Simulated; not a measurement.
# Structural relaxation of random alloy of the diamond Si-Ge line, x = 0.125 (64 atoms)

How does random alloy of the diamond Si-Ge line, x = 0.125 (64 atoms) relax, and what do bonds, charges and levels look like afterwards?

Program: an electronic-structure code. Level of theory: Kohn-Sham DFT, PBE, PAW (set soft_2), plane waves. Results are calculated unless marked as measured.

## 1. Set-up

The cell holds 64 atoms: 56 Si and 8 Ge. Cell: a = 11.011 Å, b = 11.011 Å, c = 11.011 Å, α = 90.0°, β = 90.0°, γ = 90.0°. It derives from Si (diamond Si-Ge) and Ge, repeated 2×2×2. Diamond Si-Ge: 64 atoms, 8 of 64 Si sites given to Ge at random, cell and internal coordinates interpolated linearly between the end members (Vegard's rule); not relaxed, displaced by a Gaussian of 0.02 Å. Lattice constants are starting values near those of PBE.

What the set-up can't give: The host structure and its lattice constant were typed by rule, without a check against the phase diagram.

## 2. Single point at the start

The forces at the start show how far the geometry lies from a minimum of this functional.

Contents of input.yaml:

```yaml
crystal:
  lattice:
    - [11.01075, 0.0, 0.0]
    - [0.0, 11.01075, 0.0]
    - [0.0, 0.0, 11.01075]
  atoms:
    - { symbol: Si, position: [0.00295, 0.99889, 0.99904] }
    - { symbol: Si, position: [0.12305, 0.12657, 0.12082] }
    - { symbol: Si, position: [0.00317, 0.24862, 0.25058] }
    - { symbol: Ge, position: [0.12455, 0.37766, 0.37126] }
    - { symbol: Si, position: [0.24941, 0.9993, 0.25206] }
    - { symbol: Ge, position: [0.373, 0.12469, 0.37341] }
    - { symbol: Si, position: [0.25008, 0.25106, 0.998] }
    - { symbol: Si, position: [0.37708, 0.37664, 0.12591] }
    - { symbol: Si, position: [0.00164, 0.99876, 0.49978] }
    - { symbol: Si, position: [0.1233, 0.12451, 0.62596] }
    - { symbol: Si, position: [0.99874, 0.24928, 0.74875] }
    - { symbol: Si, position: [0.12346, 0.37378, 0.87498] }
    - { symbol: Ge, position: [0.24797, 0.00043, 0.75301] }
    - { symbol: Si, position: [0.37635, 0.12465, 0.87339] }
    - { symbol: Si, position: [0.24864, 0.25307, 0.50009] }
    - { symbol: Si, position: [0.37384, 0.37535, 0.62881] }
    - { symbol: Si, position: [0.00022, 0.50112, 0.00055] }
    - { symbol: Si, position: [0.12436, 0.62292, 0.12437] }
    - { symbol: Si, position: [0.99962, 0.75107, 0.25152] }
    - { symbol: Si, position: [0.12669, 0.87552, 0.37661] }
    - { symbol: Si, position: [0.24863, 0.50228, 0.25093] }
    - { symbol: Si, position: [0.37446, 0.62589, 0.37486] }
    - { symbol: Ge, position: [0.25206, 0.75276, 0.00397] }
    - { symbol: Si, position: [0.37246, 0.87238, 0.12408] }
    - { symbol: Ge, position: [0.00029, 0.50159, 0.50057] }
    - { symbol: Si, position: [0.12133, 0.62444, 0.6265] }
    - { symbol: Si, position: [0.00042, 0.75138, 0.7496] }
    - { symbol: Si, position: [0.12464, 0.87534, 0.87574] }
    - { symbol: Si, position: [0.25036, 0.50022, 0.74878] }
    - { symbol: Ge, position: [0.37569, 0.62522, 0.87705] }
    - { symbol: Ge, position: [0.25218, 0.75034, 0.49932] }
    - { symbol: Si, position: [0.37384, 0.87577, 0.62514] }
    - { symbol: Si, position: [0.49938, 8.0e-05, 0.99887] }
    - { symbol: Ge, position: [0.62627, 0.12419, 0.12722] }
    - { symbol: Si, position: [0.50073, 0.25108, 0.24801] }
    - { symbol: Si, position: [0.62531, 0.37635, 0.37327] }
    - { symbol: Si, position: [0.74952, 6.0e-05, 0.24751] }
    - { symbol: Si, position: [0.87557, 0.12654, 0.37344] }
    - { symbol: Si, position: [0.75064, 0.24762, 0.99993] }
    - { symbol: Si, position: [0.87207, 0.37704, 0.12574] }
    - { symbol: Si, position: [0.49996, 0.99859, 0.50231] }
    - { symbol: Si, position: [0.62857, 0.12163, 0.62725] }
    - { symbol: Si, position: [0.50296, 0.25061, 0.74782] }
    - { symbol: Si, position: [0.62657, 0.37467, 0.8739] }
    - { symbol: Si, position: [0.74777, 0.001, 0.75144] }
    - { symbol: Si, position: [0.87387, 0.12595, 0.87292] }
    - { symbol: Si, position: [0.75146, 0.25008, 0.49966] }
    - { symbol: Si, position: [0.87482, 0.37658, 0.62636] }
    - { symbol: Si, position: [0.50096, 0.50025, 0.00014] }
    - { symbol: Si, position: [0.62612, 0.62542, 0.12624] }
    - { symbol: Si, position: [0.49944, 0.74558, 0.25189] }
    - { symbol: Si, position: [0.62897, 0.8758, 0.37482] }
    - { symbol: Si, position: [0.74975, 0.49978, 0.25003] }
    - { symbol: Si, position: [0.87296, 0.62406, 0.37319] }
    - { symbol: Si, position: [0.75045, 0.74946, 0.0009] }
    - { symbol: Si, position: [0.87468, 0.87679, 0.12539] }
    - { symbol: Si, position: [0.50398, 0.49656, 0.49882] }
    - { symbol: Si, position: [0.62664, 0.62959, 0.62455] }
    - { symbol: Si, position: [0.50008, 0.74959, 0.75242] }
    - { symbol: Si, position: [0.62448, 0.87624, 0.87442] }
    - { symbol: Si, position: [0.74769, 0.50057, 0.75091] }
    - { symbol: Si, position: [0.87735, 0.6248, 0.87388] }
    - { symbol: Si, position: [0.75102, 0.75044, 0.50051] }
    - { symbol: Si, position: [0.87487, 0.87711, 0.62567] }
kpoints:
  mp_grid: { grid: [2, 2, 2] }
hamiltonian:
  xc: pbe
scf:
  occupations: { method: fermi_dirac, width: 0.025 }
output:
  forces: true
```

Started as:

```
dft run input.yaml --threads 4 --pin off --max-ram 8192MiB --backend cpu --events-out ev --progress --plain --runs-dir out
```

Numbers of over 12 decimals in the logs are rounded to 6 here.

What it wrote:

```text
Engine: dft, aarch64-unknown-linux-gnu
Pseudopotentials: kind: paw
Pseudopotential: Si, paw, valence charge 4, recommended cutoff 420 eV (normal), Si.paw
Pseudopotential: Ge, paw, valence charge 14, recommended cutoff 420 eV (normal), Ge.paw
[... 5 lines on functional and potentials left out ...]
Crystal: 64 atoms, lattice volume = 1334.906 Å³
Basis set: ecut = 420 eV, 26001 PW (Γ), exchange–correlation on 150×150×150 points (8 copies of the dense FFT grid, shifted against one another)
Bands: 232, of which v1, the nominal top of the filled ones, is band 168 counted from 1 (167 counted from 0)
Symmetry: 1 space group operations
Space group: P1 (ITA 1), of the structure as read, at distance tolerance 1.1e-4 Å
k-points: 8
[... 5 lines on functional and potentials left out ...]
Initial density: superposition of atomic densities (neutral atoms: chi_scale 0, normalization atom), corrected by the library's trained network
Initial wavefunctions: pseudopotential atomic-orbital guess
Functional: x = pbe(κ = 0.804, μ = 0.219515), c = pbe(β = 0.066725)
SCF iter   1: F=—  HF=-69963.919621 eV  |F-HF|=—  |Δ(HF+E_count)|=         —  Δρ=1.27e-3  dr2=2.78e-2  ethr=1.77e-3  ⟨swp⟩=6.4  Hψ=8389  notcnv=0  defer=175
preconditioner: auto → Resta (q_TF=auto, 2.168 Å⁻¹)  ε∞=5.3  [insulator: Δε(μ)=0.569 eV  Ē_g=7.836 eV  σ=0.025 eV  W_gap=1.00  n_scr=250 (ndim 8)  ℏωp=16.3 eV  f_vac=0.000  D(μ)=0.00/eV (n_scr^D=0)  ε∞_Penn≈5.3]
SCF iter   2: F=—  HF=-69963.918787 eV  |F-HF|=—  |Δ(HF+E_count)|=   8.34e-4  Δρ=7.14e-4  dr2=5.94e-3  ethr=8.27e-6  ⟨swp⟩=2.0  Hψ=3485  notcnv=0  defer=351
SCF iter   3: F=—  HF=-69963.919943 eV  |F-HF|=—  |Δ(HF+E_count)|=   1.16e-3  Δρ=2.82e-4  dr2=9.67e-4  ethr=1.77e-6  ⟨swp⟩=2.0  Hψ=2761  notcnv=0  defer=73
automatic band count: iteration 3 solves 194 bands in place of 232: the levels show a gap, and the empty bands left out lie too high to hold charge; the band table lists the bands solved (type scf.n_extra_bands for more)
SCF iter   4: F=—  HF=-69963.919615 eV  |F-HF|=—  |Δ(HF+E_count)|=   3.28e-4  Δρ=9.99e-5  dr2=1.62e-4  ethr=2.88e-7  ⟨swp⟩=2.9  Hψ=2666  notcnv=0  defer=73
SCF iter   5: F=—  HF=-69963.919653 eV  |F-HF|=—  |Δ(HF+E_count)|=   3.85e-5  Δρ=2.15e-5  dr2=8.55e-6  ethr=4.82e-8  ⟨swp⟩=2.0  Hψ=2752  notcnv=0  defer=73
SCF iter   6: F=—  HF=-69963.918891 eV  |F-HF|=—  |Δ(HF+E_count)|=   7.62e-4  Δρ=6.59e-6  dr2=7.74e-7  ethr=2.54e-9  ⟨swp⟩=2.0  Hψ=2761  notcnv=0  defer=73
SCF iter   7: F=-69963.918892 eV  HF=-69963.918892 eV  |F-HF|=2.23e-8  |Δ(HF+E_count)|=   1.16e-6  Δρ=1.66e-6  dr2=5.36e-8  ethr=2.98e-11  ⟨swp⟩=4.9  Hψ=5343  notcnv=0
SCF 1 converged in 7 iterations: F = -69963.918892 eV  dr2 = 5.36e-8
  greatest PAW one-centre occupation: 0.998 electrons in one spin orbital (limit 2), on the Ge atom at site 22 (counted from 0), in its partial waves of l = 2
SCF converged after 7 iterations
Free energy (F): -69963.918892 eV
Harris-Foulkes:  -69963.918892 eV  (|F-HF|=2.23e-8)
Internal energy: -69963.918889 eV  (E = F + TS)
E sigma→0 (E₀):  -69963.918890 eV
Entropy (-TS):   -0.000004 eV (-0.000 meV/atom)
Fermi energy:    6.612110 eV
--- Per-component energies (eV) ---
  E_band       = -1118.512447
  E_kinetic    = 3130.111972
  E_local      = -28045.135473  (includes V_loc(G=0)·N_el)
  E_nonlocal   = 4798.509077
  E_hartree    = 12384.619129
  E_xc         = -3685.461827
  E_vxc        = -3122.127814  (∫ρ·V_xc dr)
  E_paw        = -44876.869101  (= ΣΔE_a)
  E_vpaw       = -2649.109142  (= ΣTr[D̂ρ^β])
  E_aug_tail   = 0.002213  (compensation charges beyond the density's cutoff)
  E_ewald      = -13669.694878
  E_smearing   = -0.000004  (= −TS)
  E_closure    = 0.000000  (closes the sum)
  Σ components = -69963.918892   (vs F -69963.918892, Δ=0.00e0)
--- Forces (eV/Å), atoms counted from 1 ---
  atom   1  Si    -0.67165415     0.21565669    -0.09116795
  atom   2  Si     0.52207697    -0.21990938     0.41791291
  atom   3  Si    -0.77200739     0.06034528    -0.64168634
  atom   4  Ge     0.29054150    -0.42288639     0.29692098
  atom   5  Si    -0.44495156    -0.14474343    -0.88583274
  atom   6  Ge     0.39325951     0.25052062     0.41204671
  atom   7  Si     0.26367059    -0.00701379     0.15490910
  atom   8  Si    -0.37882321    -0.00782767    -0.15419003
  atom   9  Si    -0.28312147     0.26501295    -0.02113520
  atom  10  Si    -0.02132163     0.38327116    -0.44651490
  atom  11  Si    -0.01721460     0.14519286     0.06826867
  atom  12  Si     0.09661982     0.18870657    -0.14397331
  atom  13  Ge     0.18544027     0.01691898    -0.38496076
  atom  14  Si     0.27050054     0.51539466     0.33294897
[...]
atom  63  Si     0.21591445     0.12959520    -0.14502879
  atom  64  Si    -0.00761999    -0.09108206    -0.02429334
  max |Σ_I F_I| component: 1.05e-5 eV/Å
```

The job ended after 45 s (4 threads of Arm Neoverse V1, shared host; peak memory 6.6 GiB).

In the SCF lines HF is the Harris–Foulkes energy and dr2 the Hartree energy of the density residual, in eV; the loop may stop once dr2 is under the threshold and the program's other checks hold. Hψ counts applications of the Hamiltonian.

Read from the output:

```
free energy            : -69963.9189 eV
free energy per atom   : -1093.1862 eV/atom
SCF cycles             : 7
r.m.s. force component : 0.3483 eV/Å
longest force          : 1.639 eV/Å
Fermi energy           : 6.612 eV
```

The r.m.s. force component of 0.35 eV/Å sets the starting point.

Length of the force by element:

```tsv
element	coordination	atoms	mean length of the force (eV/Å)	spread	least	most
Ge	all	8	0.614	0.197	0.428	1.10
Si	all	56	0.531	0.274	0.0946	1.64
```

## 3. Cell and atoms relaxed

Cell and atoms are freed together, to release stress as well as forces.

Changes to input.yaml since step 2:

```diff
@@ -15 +15,5 @@
   forces: true
+relax:
+  f_tol: 0.04
+  max_steps: 150
+  cell: {}
```

What it wrote:

```text
[...]
Crystal: 64 atoms, lattice volume = 1334.906 Å³
Basis set: ecut = 420 eV, 26001 PW (Γ), exchange–correlation on 150×150×150 points (8 copies of the dense FFT grid, shifted against one another)
Bands: 232, of which v1, the nominal top of the filled ones, is band 168 counted from 1 (167 counted from 0)
Symmetry: 1 space group operations
[...]
k-points: 8
[...]
SCF iter   1: F=—  HF=-69963.919621 eV  |F-HF|=—  |Δ(HF+E_count)|=         —  Δρ=1.27e-3  dr2=2.78e-2  ethr=1.77e-3  ⟨swp⟩=6.4  Hψ=8389  notcnv=0  defer=175
[...]
SCF iter   7: F=-69963.918892 eV  HF=-69963.918892 eV  |F-HF|=4.27e-8  |Δ(HF+E_count)|=   1.12e-6  Δρ=1.67e-6  dr2=6.80e-8  ethr=2.98e-11  ⟨swp⟩=4.1  Hψ=5603  notcnv=0
SCF 1 converged in 7 iterations: F = -69963.918892 eV  dr2 = 6.80e-8
[...]
relax step   1: F+E_penalty+E_count = -69963.91889220 eV  Δ(F+E_penalty+E_count) = +0.000e0 eV  max|allowed force component| = 1.024e0 eV/Å  Δτ_max = 0.0000 Å  P = -0.081 GPa  Ω = 1334.906 Å³  (7 SCF iters, dr2 threshold 1.00e-7 eV, accepted)
[...]
relax step   2: F+E_penalty+E_count = -69964.58502194 eV  Δ(F+E_penalty+E_count) = -6.661e-1 eV  max|allowed force component| = 2.378e-1 eV/Å  Δτ_max = 0.0676 Å  P = +0.030 GPa  Ω = 1331.595 Å³  energy of the carried Pulay correction = +4.507e-4 eV  (6 SCF iters, dr2 threshold 6.40e-6 eV, accepted)
[...]
relax step   3: F+E_penalty+E_count = -69964.61929540 eV  Δ(F+E_penalty+E_count) = -3.427e-2 eV  max|allowed force component| = 1.003e-2 eV/Å  Δτ_max = 0.0219 Å  P = -0.003 GPa  Ω = 1332.106 Å³  energy of the carried Pulay correction = +3.812e-4 eV  (5 SCF iters, dr2 threshold 3.54e-6 eV, accepted)
[...]
relax step   4: F+E_penalty+E_count = -69964.61895869 eV  Δ(F+E_penalty+E_count) = +3.367e-4 eV  max|allowed force component| = 1.009e-2 eV/Å  Δτ_max = 0.0000 Å  P = -0.003 GPa  Ω = 1332.106 Å³  stress off target by 2.01e-2 GPa  SCF on the basis re-selected at this cell (its energy is not comparable with the rows above)  (6 SCF iters)
basis re-selected at this cell: Δ(F+E_penalty+E_count) = +3.367e-4 eV, ΔP = -0.000 GPa vs the last step (what re-selecting the basis moved, of the pressure what is left beyond the Pulay correction that the steps carried, after the strain that the cell walked since its last selection, [...]
SCF converged after 6 iterations
Free energy (F): -69964.618959 eV
[...]
Internal energy: -69964.618956 eV  (E = F + TS)
E sigma→0 (E₀):  -69964.618957 eV
Entropy (-TS):   -0.000003 eV (-0.000 meV/atom)
Fermi energy:    6.612963 eV
[...]
--- Forces (eV/Å), atoms counted from 1 ---
  atom   1  Si     0.00382670     0.00369030     0.00299231
  atom   2  Si     0.00423221    -0.00066526     0.00433736
  atom   3  Si    -0.00310879     0.00037454    -0.00371363
  atom   4  Ge     0.00183022    -0.00076495     0.00049525
  atom   5  Si    -0.00243711    -0.00347792    -0.00658717
  atom   6  Ge     0.00169739    -0.00195998     0.00265298
  atom   7  Si     0.00031327    -0.00363151    -0.00006062
  atom   8  Si    -0.00731017    -0.00126017    -0.00033727
  atom   9  Si     0.00342067     0.00190745    -0.00403029
  atom  10  Si     0.00180633    -0.00168167    -0.00393614
  atom  11  Si     0.00291328    -0.00212212     0.00101026
  atom  12  Si     0.00248339     0.00726640     0.00122946
  atom  13  Ge    -0.00057952     0.00296928    -0.00186184
  atom  14  Si    -0.00247640    -0.00016601     0.00324518
[...]
atom  63  Si     0.00096429     0.00006205     0.00290805
  atom  64  Si    -0.00006195    -0.00413714     0.00122956
  max |Σ_I F_I| component: 3.12e-7 eV/Å
--- Stress (GPa, compression-positive) ---
       -0.007396       0.006881      -0.005192
        0.006881       0.000243       0.013598
       -0.005192       0.013598      -0.001864
  P = ⅓ Tr σ = -0.0030 GPa (-0.030 kbar)
--- Relaxed structure (3 steps of the walk, 3 accepted, 1 SCFs on fresh bases) ---
  F+E_penalty+E_count = -69964.61895869 eV   max|allowed force component| = 1.009e-2 eV/Å   (the final SCF, on the basis selected at the relaxed cell)
  cell:  # Å, volume = 1332.1057 Å³
    - [11.003842, 0.000158878, 0.00063154]
    - [0.000158878, 11.002427, -0.00143423]
    - [0.00063154, -0.00143423, 11.002867]
  atoms:
    - { symbol: Si, position: [-0.00173581, 1.000747, 1.000009] }
    - { symbol: Si, position: [0.124530, 0.124626, 0.123249] }
    - { symbol: Si, position: [-0.00200803, 0.247465, 0.247312] }
    - { symbol: Ge, position: [0.126642, 0.373580, 0.372872] }
[...]
- { symbol: Si, position: [0.874921, 0.875377, 0.624795] }
```

Wall time 3.6 min (4 threads); peak memory 6.7 GiB; 13 min of CPU time.

The steps of the relaxation:

```tsv
step	energy less that of the first step (eV)	largest force component (eV/Å)	pressure (GPa)	volume (Å³)
1	0.0000	1.0243	-0.08	1334.91
2	-0.6661	0.2378	0.03	1331.60
3	-0.7004	0.0100	0.00	1332.11
4*	-0.7001	0.0101	0.00	1332.11
```

Relaxation steps marked * repeat the geometry before them on a plane-wave basis chosen anew for their cell, so energy and pressure can jump there.

```tsv
cell as run	before	after	change
a (Å)	11.011	11.004	-0.1 %
b (Å)	11.011	11.002	-0.1 %
c (Å)	11.011	11.003	-0.1 %
α (°)	90.00	90.01	+0.0 %
volume (Å³/atom)	20.86	20.81	-0.2 %
```

The atoms that moved most (Å, as changes of fractional coordinates times the final cell):

```tsv
atom	dx	dy	dz	length
Si24	0.045	0.050	0.033	0.075
Si59	0.046	0.018	-0.050	0.070
Si3	-0.057	-0.013	-0.036	0.069
Si32	0.066	-0.002	0.000	0.066
Si51	0.023	0.054	-0.021	0.062
Si20	-0.045	0.013	-0.040	0.061
Si37	0.025	-0.024	0.050	0.061
Si39	0.022	0.049	-0.028	0.060
```

The relaxation changed the energy by -10.9 meV/atom, and atoms moved by 0.042 Å r.m.s., 0.075 Å at most.

## 4. Distances and neighbours after relaxation

Bonds before and after, by the cutoffs listed below:

```tsv
pair	bonds before	bonds after	mean before (Å)	mean after (Å)	spread before (Å)	spread after (Å)
Si-Si	98	98	2.385	2.372	0.025	0.006
Si-Ge	28	28	2.382	2.412	0.031	0.005
Ge-Ge	2	2	2.402	2.462	0.002	0.000
```

Density 2.68 g/cm³, 20.81 Å³ an atom.

Pair distribution functions g(r), in bins of 0.1 Å:

```tsv
r (Å)	total	Si-Si	Si-Ge	Ge-Ge
2.25	0.00	0.00	0.00	0.00
2.35	8.99	11.70	0.00	0.00
2.45	2.63	0.00	11.30	10.80
2.55	0.00	0.00	0.00	0.00
2.65	0.00	0.00	0.00	0.00
2.75	0.00	0.00	0.00	0.00
2.85	0.00	0.00	0.00	0.00
2.95	0.00	0.00	0.00	0.00
3.05	0.00	0.00	0.00	0.00
3.15	0.00	0.00	0.00	0.00
3.25	0.00	0.00	0.00	0.00
3.35	0.00	0.00	0.00	0.00
3.45	0.00	0.00	0.00	0.00
3.55	0.00	0.00	0.00	0.00
3.65	0.00	0.00	0.00	0.00
3.75	0.00	0.00	0.00	0.00
3.85	10.30	10.90	8.99	2.21
3.95	2.83	2.26	4.42	8.60
4.05	0.00	0.00	0.00	0.00
4.15	0.00	0.00	0.00	0.00
4.25	0.00	0.00	0.00	0.00
4.35	0.00	0.00	0.00	0.00
4.45	0.13	0.14	0.12	0.00
4.55	8.74	8.64	9.11	7.98
4.65	0.68	0.73	0.55	0.00
4.75	0.00	0.00	0.00	0.00
4.85	0.00	0.00	0.00	0.00
4.95	0.00	0.00	0.00	0.00
5.05	0.00	0.00	0.00	0.00
5.15	0.00	0.00	0.00	0.00
5.25	0.00	0.00	0.00	0.00
5.35	0.00	0.00	0.00	0.00
5.45	1.57	1.54	1.74	1.11
5.55	1.71	1.73	1.71	1.09
5.65	0.00	0.00	0.00	0.00
5.75	0.00	0.00	0.00	0.00
5.85	0.00	0.00	0.00	0.00
5.95	3.72	3.92	3.05	2.78
6.05	1.82	1.64	2.34	3.65
6.15	0.00	0.00	0.00	0.00
6.25	0.00	0.00	0.00	0.00
6.35	0.00	0.00	0.00	0.00
6.45	0.00	0.00	0.00	0.00
6.55	0.00	0.00	0.00	0.00
```

Bonds by pair of elements; cutoffs follow the first minimum of g(r), held within bounds set by covalent radii, and pairs that aren't listed don't count as bonded:

```tsv
pair A-B	cutoff (Å)	bonds	mean length (Å)	spread (Å)	shortest (Å)	B about A	A about B
Si-Si	2.77	98	2.37	0.006	2.36	3.5	3.5
Si-Ge	2.83	28	2.41	0.005	2.40	0.5	3.5
Ge-Ge	2.88	2	2.46	0	2.46	0.5	0.5
```

How many atoms have how many bonded neighbours:

```tsv
element	mean	4
Ge	4	8
Si	4	56
```

Bond angles (no mean is given where the spread exceeds 20°):

```tsv
angle	count	mean (°)	spread (°)
Si-Si-Si	257	110	0.6
Ge-Si-Si	74	109	0.7
Si-Ge-Si	36	110	0.6
Ge-Ge-Si	12	109	0.4
Ge-Si-Ge	5	108	0.3
```

Rings of the network by King's shortest-path rule, up to 12 atoms, one path for each pair of neighbours; H, halogens, alkali and alkaline-earth atoms are left out, and the last column divides by all other atoms, bonded or not:

```tsv
ring size (atoms)	rings	per network atom
6	127	1.98
```

With the cutoffs above, all Ge atoms have 4 and all Si atoms have 4 bonded neighbours. The Si-Si-Si angle averages 110° with a spread of 0.6°. All rings counted have 6 atoms.

(Continued in part 2 of 3.)

[Logs are printed without paths, hosts, clocks, repeated set-up lines and the standing remarks that a program may print on its own settings, such as how far it seeks lower states.]

[Hosts, paths, dates, database ids (printed as entryN), source tags and the programs' standing remarks are cut or masked in the printed files.]
